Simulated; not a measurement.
# SiGeO4 (built on the sites of a database entry of SiO2), mode at Γ of 124.4i cm⁻¹, pattern of space group no. 82: energy from the parent against largest atomic shift, fitted and tested on a withheld row

System: SiGeO4 (built on the sites of a database entry of SiO2), mode at Γ of 124.4i cm⁻¹, pattern of space group no. 82, 1 Si, 1 Ge and 4 O in the cell. Cell as run: a = 5.428, b = 5.428, c = 5.428 Å, angles 60.0, 60.0, 60.0°, 6 atoms. From the study “What SiGeO4 (built on the sites of a database entry of SiO2) distorts into”.

Method: DFT PBEsol, scalar-relativistic, plane waves, PseudoDojo norm-conserving pseudopotentials. Settings shared by all rows: cutoff 1142.88 eV. Each path keeps the symmetry of its pattern, so a lower phase may lie along a pattern not tried. The starting cell was built on a prototype and not taken from a measurement, so the phase need not exist.

The table, with one value held back:

```tsv
largest atomic shift (Å)	energy from the parent (meV/atom)
0	0.00
0.04	-0.48
0.08	?
0.14	-5.20
0.22	-10.21
0.32	-11.86
0.45	8.13
```

Q: What energy from the parent should the row at largest atomic shift = 0.08 Å hold? Fit a suitable law to the other rows.

**Law.** Measured from the parent, where it is zero, the energy is expanded in even powers of the amplitude, as for a mode whose two signs are alike. In symbols, E = c2 u² + c4 u⁴ + c6 u⁶, with energy from the parent in meV/atom.

**Fit.** Least squares on 5 rows gives c2 = -303.003, c4 = 1964.62 and c6 = -1333.55.

```tsv
largest atomic shift (Å)	computed	fit	computed − fit
0.04	-0.48	-0.480	0.000
0.14	-5.20	-5.194	-0.006
0.22	-10.21	-10.214	0.004
0.32	-11.86	-11.859	-0.001
0.45	8.13	8.130	0.000
```

The quadratic term is negative, so the parent is unstable along this mode; the fit's minimum lies at u = 0.29 Å, 12.4 meV/atom down.

**Prediction.** At largest atomic shift = 0.08 Å the law predicts -1.859 meV/atom. The computed value is -1.86 meV/atom, within one unit of its last digit of the prediction. The row lies between fitted rows, so this is an interpolation. The miss is of the size of the rounding of the printed values.

Measured cost of this study's runs, whether or not they are used above (PBEsol, SiGeO4, 6 atoms, cutoff 1142.9 eV), all on 8 threads of AMD EPYC 9R45 (Zen 5), shared host:

| run | k-mesh | q-mesh | runs | wall time |
| --- | --- | --- | --- | --- |
| SCF | 4×4×4 | – | 8 | 0.64 to 1.3 s each |
| cell relaxation | 6×6×6 | – | 1 | 6.3 s |
| cell relaxation | 4×4×4 | – | 2 | 1.4 to 3.3 s each |
| DFPT phonons and Raman tensors | 4×4×4 | – | 1 | 72 s |
| DFPT phonons | 4×4×4 | 2×2×2 | 1 | 38 s |

[Logs are printed without paths, hosts, clocks, repeated set-up lines and the standing remarks that a program may print on its own settings, such as how far it seeks lower states.]

[Hosts, paths, dates, database ids (printed as entryN), source tags and the programs' standing remarks are cut or masked in the printed files.]
